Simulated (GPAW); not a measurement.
## 1T-TaSSe monolayer: work function by functional and basis

How far do functional and basis move the work function of 1T-TaSSe monolayer?

Main program and level: GPAW 26.7.0; GPAW, PAW setups; layer in a repeated cell with vacuum, relaxation of atoms and in-plane cell, in the first sound run; inputs show where later runs differ.

**1. The structure**

The cell holds 3 atoms: 1 Se, 1 Ta and 1 S. Its edges and angles: a = 3.405 Å, b = 3.405 Å, c = 19.625 Å, α = 90.0°, β = 90.0°, γ = 120.0°. Vacuum lies along c.

Coordinates:

```
Se Ta S
1.0
     3.40500    0.00000    0.00000
    -1.70250    2.94882    0.00000
     0.00000    0.00000   19.62450
Se Ta S
1 1 1
Direct
  0.66667 0.33333 0.40765
  0.00000 0.00000 0.50564
  0.33333 0.66667 0.59235
```

**2. Relaxing the atoms**

Forces are removed first; all later runs use this geometry.

Input file run.py:

```python
import json
import numpy as np
from ase import Atoms
from ase.filters import FrechetCellFilter
from ase.optimize import BFGS
from gpaw import GPAW, PW

slab = Atoms(
    ['Se', 'Ta', 'S'],
    positions=[
        [1.70250, 0.98294, 8.00000],
        [0.00000, 0.00000, 9.92297],
        [-0.00000, 1.96588, 11.62454]],
    cell=[[3.405, 0.0, 0.0], [-1.7025, 2.94882, 0.0], [0.0, 0.0, 19.6245]],
    pbc=[True, True, True])

slab.calc = GPAW(mode=PW(600), xc='PBE', kpts={'size': (9, 9, 1), 'gamma': True},
                 occupations={'name': 'fermi-dirac', 'width': 0.05}, nbands='160%',
                 convergence={'density': 1e-05}, maxiter=200,
                 symmetry={'tolerance': 1e-3}, txt='slab.txt')
result = {}
# The in-plane cell is free; stress needs a cell that repeats along all three vectors
path = []
opt = BFGS(FrechetCellFilter(slab, mask=[1, 1, 0, 0, 0, 1]), maxstep=0.2)
opt.attach(lambda: path.append((slab.get_potential_energy(), slab.positions.tolist(), slab.get_forces().tolist())))
result['relaxed'] = bool(opt.run(fmax=0.02, steps=45))
result['path'] = path
result['cell'] = slab.cell.tolist()
print('in-plane lattice', slab.cell.cellpar().round(4)[[0, 1, 5]])
energy = slab.get_potential_energy()
fermi = slab.calc.get_fermi_level()
v = slab.calc.get_electrostatic_potential().mean((0, 1)) - fermi
n = slab.calc.get_pseudo_density().mean((0, 1))
L = slab.cell[2, 2]
z = np.arange(len(v)) * L / len(v)
low, high = slab.positions[:, 2].min(), slab.positions[:, 2].max()
below, above = np.interp([low - 5.8, high + 5.8], z, v)
slopes = [np.interp(x, z, np.gradient(v, z)) for x in (low - 5.8, high + 5.8)]
eps = np.array([[slab.calc.get_eigenvalues(k, s) for k in range(len(slab.calc.get_ibz_k_points()))]
                for s in range(slab.calc.get_number_of_spins())]) - fermi
top, bottom = eps[eps < 0].max(), eps[eps > 0].min()
dipole = slab.get_dipole_moment()[2]
print(f'energy {energy:.4f} eV, Fermi level {fermi:.4f} eV, dipole {dipole:.5f} e A')
print(f'potential 5.8 A off the faces, from the Fermi level: lower {below:.4f} eV, upper {above:.4f} eV')
print(f'slope of the potential there: lower {slopes[0]:.5f}, upper {slopes[1]:.5f} eV/A')
print(f'nearest levels on the mesh: {top:.4f} and {bottom:.4f} eV')
print('magnetic moment', round(slab.get_magnetic_moment(), 3))
result.update(energy=energy, fermi=fermi, dipole=dipole, below=below, above=above, slopes=slopes, edges=[top, bottom],
              z=z.tolist(), v=v.tolist(), n=n.tolist(), positions=slab.positions.tolist(),
              forces=slab.get_forces(apply_constraint=False).tolist(), moments=slab.get_magnetic_moments().tolist())
json.dump(result, open('result.json', 'w'))
```

The run is started by

```sh
$ OMP_NUM_THREADS=1 OPENBLAS_NUM_THREADS=1 python run.py
```

Output:

```text
Step          Energy          fmax
BFGS:    0      -19.671665        2.362470
BFGS:    1      -19.835165        1.970210
BFGS:    2      -20.107616        0.968384
BFGS:    3      -20.142025        0.441074
BFGS:    4      -20.151526        0.418500
BFGS:    5      -20.194018        0.232880
BFGS:    6      -20.195819        0.103719
BFGS:    7      -20.196045        0.045438
BFGS:    8      -20.196119        0.001748
in-plane lattice [  3.4413   3.4413 120.    ]
energy -20.1886 eV, Fermi level -0.9862 eV, dipole -0.02910 e A
potential 5.8 A off the faces, from the Fermi level: lower 4.8551 eV, upper 4.9819 eV
slope of the potential there: lower -0.02621, upper -0.02621 eV/A
nearest levels on the mesh: -0.1580 and 0.0232 eV
magnetic moment 0.0
```

Wall time 4.2 min (1 thread of Arm Neoverse V1, shared host); peak memory 0.33 GiB.

This step gave:

```
dipole along the normal                    : -0.02910 e·Å
levels nearest the Fermi level on the mesh : -0.1580, 0.02317 eV from the Fermi level
```

Table of electrostatic potential energy of an electron (without an applied field's), less the Fermi level, planar mean by z:

z (Å), electrostatic potential energy of an electron (without an applied field's), less the Fermi level, planar mean (eV) and a bar from the least value:
```
      0.0        4.9 ##############################
      0.5        4.9 ##############################
      1.0        4.9 ##############################
      1.5        4.9 ##############################
      2.0        4.9 ##############################
      2.5        4.9 ##############################
      3.0        4.8 ##############################
      3.5        4.8 ##############################
      4.0        4.8 ##############################
      4.5        4.8 ##############################
      5.0        4.8 ##############################
      5.5        4.8 ##############################
      6.0        4.7 ##############################
      6.5        4.5 #############################
      7.0        3.5 ############################
      7.5       -0.9 #######################
      8.0      -14.4 ######
      8.5      -13.6 #######
      9.0       -5.3 #################
      9.5      -13.0 ########
     10.0      -19.7 
     10.5       -9.7 ############
     11.0       -9.0 #############
     11.5      -14.9 ######
     12.0       -1.3 ######################
     12.5        3.7 ############################
     13.0        4.8 ##############################
     13.5        5.0 ##############################
     14.0        5.1 ##############################
     14.5        5.1 ##############################
     15.0        5.0 ##############################
     15.5        5.0 ##############################
     16.0        5.0 ##############################
     16.5        5.0 ##############################
     17.0        5.0 ##############################
     17.5        5.0 ##############################
     18.0        5.0 ##############################
     18.5        4.9 ##############################
     19.0        4.9 ##############################
     19.5        4.9 ##############################
```

The pseudo valence density, planar mean by z:

```csv
z (Å),"pseudo valence density, planar mean (e/Å³)"
4,7.6e-6
5,1.5e-4
6,0.00307
7,0.0636
8,0.294
9,0.399
10,1.11
11,0.463
12,0.271
13,0.0159
14,6.3e-4
15,2.9e-5
```

The relaxation lowered the energy of the cell by 0.527 eV (energies extrapolated to zero smearing; the optimiser's log prints free energies). The largest force left on a free atom is 0.0017 eV/Å.

**3. The slab's potential**

The work function is the vacuum plateau of the electrostatic potential less the Fermi level; a dipole layer lets the two faces have plateaus of their own.

This step: GPAW, PAW setups; slab in vacuum (GPAW 26.7.0).

The cell differs from the one that the last finished run ended in (c 19.625 → 19.186 Å).

Edit run.py of step 2 so:

```diff
@@ -3,4 +3,2 @@
 from ase import Atoms
-from ase.filters import FrechetCellFilter
-from ase.optimize import BFGS
 from gpaw import GPAW, PW
@@ -10,21 +8,14 @@
     positions=[
-        [1.70250, 0.98294, 8.00000],
-        [0.00000, 0.00000, 9.92297],
-        [-0.00000, 1.96588, 11.62454]],
-    cell=[[3.405, 0.0, 0.0], [-1.7025, 2.94882, 0.0], [0.0, 0.0, 19.6245]],
-    pbc=[True, True, True])
+        [1.72066, 0.99342, 8.00000],
+        [0.00000, -0.00000, 9.69884],
+        [0.00000, 1.98684, 11.18643]],
+    cell=[[3.44131, 0.0, 0.0], [-1.72066, 2.98027, 0.0], [0.0, 0.0, 19.1864]],
+    pbc=[True, True, False])
 
-slab.calc = GPAW(mode=PW(600), xc='PBE', kpts={'size': (9, 9, 1), 'gamma': True},
+slab.calc = GPAW(mode=PW(400), xc='PBE', kpts={'size': (9, 9, 1), 'gamma': True},
                  occupations={'name': 'fermi-dirac', 'width': 0.05}, nbands='160%',
                  convergence={'density': 1e-05}, maxiter=200,
+                 poissonsolver={'dipolelayer': 'xy'},
                  symmetry={'tolerance': 1e-3}, txt='slab.txt')
 result = {}
-# The in-plane cell is free; stress needs a cell that repeats along all three vectors
-path = []
-opt = BFGS(FrechetCellFilter(slab, mask=[1, 1, 0, 0, 0, 1]), maxstep=0.2)
-opt.attach(lambda: path.append((slab.get_potential_energy(), slab.positions.tolist(), slab.get_forces().tolist())))
-result['relaxed'] = bool(opt.run(fmax=0.02, steps=45))
-result['path'] = path
-result['cell'] = slab.cell.tolist()
-print('in-plane lattice', slab.cell.cellpar().round(4)[[0, 1, 5]])
 energy = slab.get_potential_energy()
```

Output:

```text
energy -20.1592 eV, Fermi level -0.8987 eV, dipole -0.02136 e A
potential 5.8 A off the faces, from the Fermi level: lower 4.7327 eV, upper 5.1107 eV
slope of the potential there: lower 0.00000, upper 0.00002 eV/A
nearest levels on the mesh: -0.1580 and 0.0231 eV
magnetic moment 0.0
```

Wall time 19 s (1 thread); peak memory 0.18 GiB.

Numbers from this step:

```
dipole along the normal                    : -0.02136 e·Å
levels nearest the Fermi level on the mesh : -0.1580, 0.02312 eV from the Fermi level
upper work function                        : 5.111 eV
lower work function                        : 4.733 eV
```

Table of electrostatic potential energy of an electron (without an applied field's), less the Fermi level, planar mean by z:

z (Å), electrostatic potential energy of an electron (without an applied field's), less the Fermi level, planar mean (eV) and a bar from the least value:
```
        0        4.9 ##############################
        1        4.7 ##############################
        2        4.7 ##############################
        3        4.7 ##############################
        4        4.7 ##############################
        5        4.7 ##############################
        6        4.6 #############################
        7        2.3 ##########################
        8      -18.7 
        9       -7.1 ###############
       10      -16.0 ###
       11      -13.9 ######
       12        1.8 ##########################
       13        5.0 ##############################
       14        5.1 ##############################
       15        5.1 ##############################
       16        5.1 ##############################
       17        5.1 ##############################
       18        5.1 ##############################
       19        5.0 ##############################
```

The pseudo valence density, planar mean by z:

```csv
z (Å),"pseudo valence density, planar mean (e/Å³)"
0.00,0
0.64,0
1.28,0
1.92,0
2.56,1.7e-6
3.20,0
3.84,1.2e-5
4.48,5.9e-5
5.33,7.7e-4
5.97,0.00537
6.61,0.0381
7.25,0.220
7.89,0.233
8.53,0.431
9.17,0.529
9.81,1.10
10.45,0.470
11.09,0.390
11.72,0.297
12.36,0.0587
13.00,0.00746
13.64,9.5e-4
14.50,6.4e-5
15.14,9.4e-6
15.78,0
16.41,0
17.05,0
17.69,0
18.33,0
18.97,0
```

The potential is flat to 2.4e-5 eV/Å where it is read, so the vacuum is wide enough.

**4. Self-consistent run: xc = "revPBE"**

The same geometry under revPBE, to see how far the functional moves the levels against the vacuum.

Edit run.py of step 3 so:

```diff
@@ -14,3 +14,3 @@
 
-slab.calc = GPAW(mode=PW(400), xc='PBE', kpts={'size': (9, 9, 1), 'gamma': True},
+slab.calc = GPAW(mode=PW(400), xc='revPBE', kpts={'size': (9, 9, 1), 'gamma': True},
                  occupations={'name': 'fermi-dirac', 'width': 0.05}, nbands='160%',
```

Output:

```text
energy -19.2279 eV, Fermi level -0.8060 eV, dipole -0.02199 e A
potential 5.8 A off the faces, from the Fermi level: lower 4.6269 eV, upper 5.0160 eV
slope of the potential there: lower 0.00000, upper 0.00002 eV/A
nearest levels on the mesh: -0.1609 and 0.0236 eV
magnetic moment 0.0
```

Wall time 19 s (1 thread); peak memory 0.18 GiB.

Numbers from this step:

```yaml
dipole_along_the_normal: -0.02199 e·Å
levels_nearest_the_fermi_level_on_the_mesh: -0.1609, 0.02361 eV from the Fermi level
upper_work_function: 5.016 eV
lower_work_function: 4.627 eV
```

The electrostatic potential energy of an electron (without an applied field's), less the Fermi level, planar mean by z:

z (Å), electrostatic potential energy of an electron (without an applied field's), less the Fermi level, planar mean (eV) and a bar from the least value:
```
        0        4.8 ##############################
        1        4.6 ##############################
        2        4.6 ##############################
        3        4.6 ##############################
        4        4.6 ##############################
        5        4.6 ##############################
        6        4.5 #############################
        7        2.2 ##########################
        8      -18.8 
        9       -7.2 ###############
       10      -16.1 ###
       11      -13.9 ######
       12        1.7 ##########################
       13        4.9 ##############################
       14        5.0 ##############################
       15        5.0 ##############################
       16        5.0 ##############################
       17        5.0 ##############################
       18        5.0 ##############################
       19        4.9 ##############################
```

Table of pseudo valence density, planar mean by z:

| z (Å) | pseudo valence density, planar mean (e/Å³) |
| --- | --- |
| 0.00 | 0 |
| 0.64 | 0 |
| 1.28 | 0 |
| 1.92 | 0 |
| 2.56 | 1.7e-6 |
| 3.20 | 0 |
| 3.84 | 1.2e-5 |
| 4.48 | 6.1e-5 |
| 5.33 | 7.6e-4 |
| 5.97 | 0.00526 |
| 6.61 | 0.0379 |
| 7.25 | 0.220 |
| 7.89 | 0.233 |
| 8.53 | 0.431 |
| 9.17 | 0.529 |
| 9.81 | 1.10 |
| 10.45 | 0.470 |
| 11.09 | 0.390 |
| 11.72 | 0.297 |
| 12.36 | 0.0585 |
| 13.00 | 0.00732 |
| 13.64 | 9.4e-4 |
| 14.50 | 6.6e-5 |
| 15.14 | 9.9e-6 |
| 15.78 | 1.1e-6 |
| 16.41 | 0 |
| 17.05 | 0 |
| 17.69 | 0 |
| 18.33 | 0 |
| 18.97 | 0 |

Force by atom:

```csv
atom,x (eV/Å),y (eV/Å),z (eV/Å),size
Se1,0.000,0.000,-0.148,0.148
Ta2,0.000,0.000,-0.015,0.015
S3,0.000,0.000,0.164,0.164
```

The upper face's work function is 5.016 eV, against 5.111 eV in the first plane-wave PBE run at this geometry.

**5. Self-consistent run: xc = "LDA"**

The same geometry under LDA, to see how far the functional moves the levels against the vacuum.

Edit run.py of step 4 so:

```diff
@@ -14,3 +14,3 @@
 
-slab.calc = GPAW(mode=PW(400), xc='revPBE', kpts={'size': (9, 9, 1), 'gamma': True},
+slab.calc = GPAW(mode=PW(400), xc='LDA', kpts={'size': (9, 9, 1), 'gamma': True},
                  occupations={'name': 'fermi-dirac', 'width': 0.05}, nbands='160%',
```

Output:

```text
energy -22.3748 eV, Fermi level -1.1853 eV, dipole -0.01896 e A
potential 5.8 A off the faces, from the Fermi level: lower 5.0268 eV, upper 5.3624 eV
slope of the potential there: lower 0.00000, upper 0.00002 eV/A
nearest levels on the mesh: -0.1464 and 0.0216 eV
magnetic moment 0.0
```

Elapsed: 17 s, on 1 thread; peak memory 0.18 GiB.

This step gave:

* dipole along the normal: -0.01896 e·Å
* levels nearest the Fermi level on the mesh: -0.1464, 0.02156 eV from the Fermi level
* upper work function: 5.362 eV
* lower work function: 5.027 eV

Table of electrostatic potential energy of an electron (without an applied field's), less the Fermi level, planar mean by z:

z (Å), electrostatic potential energy of an electron (without an applied field's), less the Fermi level, planar mean (eV) and a bar from the least value:
```
        0        5.2 ##############################
        1        5.0 ##############################
        2        5.0 ##############################
        3        5.0 ##############################
        4        5.0 ##############################
        5        5.0 ##############################
        6        4.9 #############################
        7        2.6 ##########################
        8      -18.4 
        9       -6.7 ###############
       10      -15.6 ####
       11      -13.6 ######
       12        2.0 ##########################
       13        5.2 ##############################
       14        5.4 ##############################
       15        5.4 ##############################
       16        5.4 ##############################
       17        5.4 ##############################
       18        5.4 ##############################
       19        5.3 ##############################
```

The upper face's work function is 5.362 eV, against 5.111 eV in the first plane-wave PBE run at this geometry.

**6. OptPBE vdW: xc = "optPBE-vdW"**

The same geometry under optPBE-vdW, to see how far the functional moves the levels against the vacuum (the van der Waals functionals take revPBE setups).

Edit run.py of step 5 so:

```diff
@@ -14,3 +14,3 @@
 
-slab.calc = GPAW(mode=PW(400), xc='LDA', kpts={'size': (9, 9, 1), 'gamma': True},
+slab.calc = GPAW(mode=PW(400), xc='optPBE-vdW', kpts={'size': (9, 9, 1), 'gamma': True},
                  occupations={'name': 'fermi-dirac', 'width': 0.05}, nbands='160%',
```

Output:

```text
energy -54.2822 eV, Fermi level -1.0554 eV, dipole -0.02132 e A
potential 5.8 A off the faces, from the Fermi level: lower 4.9479 eV, upper 5.3250 eV
slope of the potential there: lower -0.00000, upper 0.00002 eV/A
nearest levels on the mesh: -0.1530 and 0.0231 eV
magnetic moment 0.0
```

Elapsed: 28 s, on 1 thread; peak memory 0.3 GiB.

This step gave:

- dipole along the normal: -0.02132 e·Å
- levels nearest the Fermi level on the mesh: -0.1530, 0.02305 eV from the Fermi level
- upper work function: 5.325 eV
- lower work function: 4.948 eV

The upper face's work function is 5.325 eV, against 5.111 eV in the first plane-wave PBE run at this geometry.

**7. Self-consistent run: xc = "RPBE"**

The same geometry under RPBE, to see how far the functional moves the levels against the vacuum.

Edit run.py of step 6 so:

```diff
@@ -14,3 +14,3 @@
 
-slab.calc = GPAW(mode=PW(400), xc='optPBE-vdW', kpts={'size': (9, 9, 1), 'gamma': True},
+slab.calc = GPAW(mode=PW(400), xc='RPBE', kpts={'size': (9, 9, 1), 'gamma': True},
                  occupations={'name': 'fermi-dirac', 'width': 0.05}, nbands='160%',
```

Output:

```text
energy -19.0726 eV, Fermi level -0.7976 eV, dipole -0.02220 e A
potential 5.8 A off the faces, from the Fermi level: lower 4.6253 eV, upper 5.0180 eV
slope of the potential there: lower 0.00000, upper 0.00002 eV/A
nearest levels on the mesh: -0.1614 and 0.0237 eV
magnetic moment 0.0
```

The job ended after 19 s (1 thread; peak memory 0.18 GiB).

This step gave:

| Property | Result |
| --- | --- |
| dipole along the normal | -0.02220 e·Å |
| levels nearest the Fermi level on the mesh | -0.1614, 0.02370 eV from the Fermi level |
| upper work function | 5.018 eV |
| lower work function | 4.625 eV |

Electrostatic potential energy of an electron (without an applied field's), less the Fermi level, planar mean against z:

| z (Å) | electrostatic potential energy of an electron (without an applied field's), less the Fermi level, planar mean (eV) |
| --- | --- |
| 0 | 4.82 |
| 1 | 4.63 |
| 2 | 4.63 |
| 3 | 4.63 |
| 4 | 4.62 |
| 5 | 4.62 |
| 6 | 4.50 |
| 7 | 2.17 |
| 8 | -18.8 |
| 9 | -7.21 |
| 10 | -16.1 |
| 11 | -14.0 |
| 12 | 1.69 |
| 13 | 4.88 |
| 14 | 5.01 |
| 15 | 5.02 |
| 16 | 5.02 |
| 17 | 5.02 |
| 18 | 5.02 |
| 19 | 4.93 |

The upper face's work function is 5.018 eV, against 5.111 eV in the first plane-wave PBE run at this geometry.

**8. Self-consistent run: xc = "vdW-DF2"**

The same geometry under vdW-DF2, to see how far the functional moves the levels against the vacuum (the van der Waals functionals take revPBE setups).

Edit run.py of step 7 so:

```diff
@@ -14,3 +14,3 @@
 
-slab.calc = GPAW(mode=PW(400), xc='RPBE', kpts={'size': (9, 9, 1), 'gamma': True},
+slab.calc = GPAW(mode=PW(400), xc='vdW-DF2', kpts={'size': (9, 9, 1), 'gamma': True},
                  occupations={'name': 'fermi-dirac', 'width': 0.05}, nbands='160%',
```

Output:

```text
energy -260.2772 eV, Fermi level -1.0970 eV, dipole -0.02168 e A
potential 5.8 A off the faces, from the Fermi level: lower 5.0549 eV, upper 5.4384 eV
slope of the potential there: lower -0.00006, upper 0.00005 eV/A
nearest levels on the mesh: -0.1491 and 0.0228 eV
magnetic moment 0.0
```

The job ended after 26 s (1 thread; peak memory 0.3 GiB).

This step gave:

```
dipole along the normal                    : -0.02168 e·Å
levels nearest the Fermi level on the mesh : -0.1491, 0.02278 eV from the Fermi level
upper work function                        : 5.438 eV
lower work function                        : 5.055 eV
```

The upper face's work function is 5.438 eV, against 5.111 eV in the first plane-wave PBE run at this geometry.

(Part 1 of 2 ends here.)

[Logs are printed without paths, hosts, clocks, repeated set-up lines and the standing remarks that a program may print on its own settings, such as how far it seeks lower states.]

[Hosts, paths, dates, database ids (printed as entryN), source tags and the programs' standing remarks are cut or masked in the printed files.]
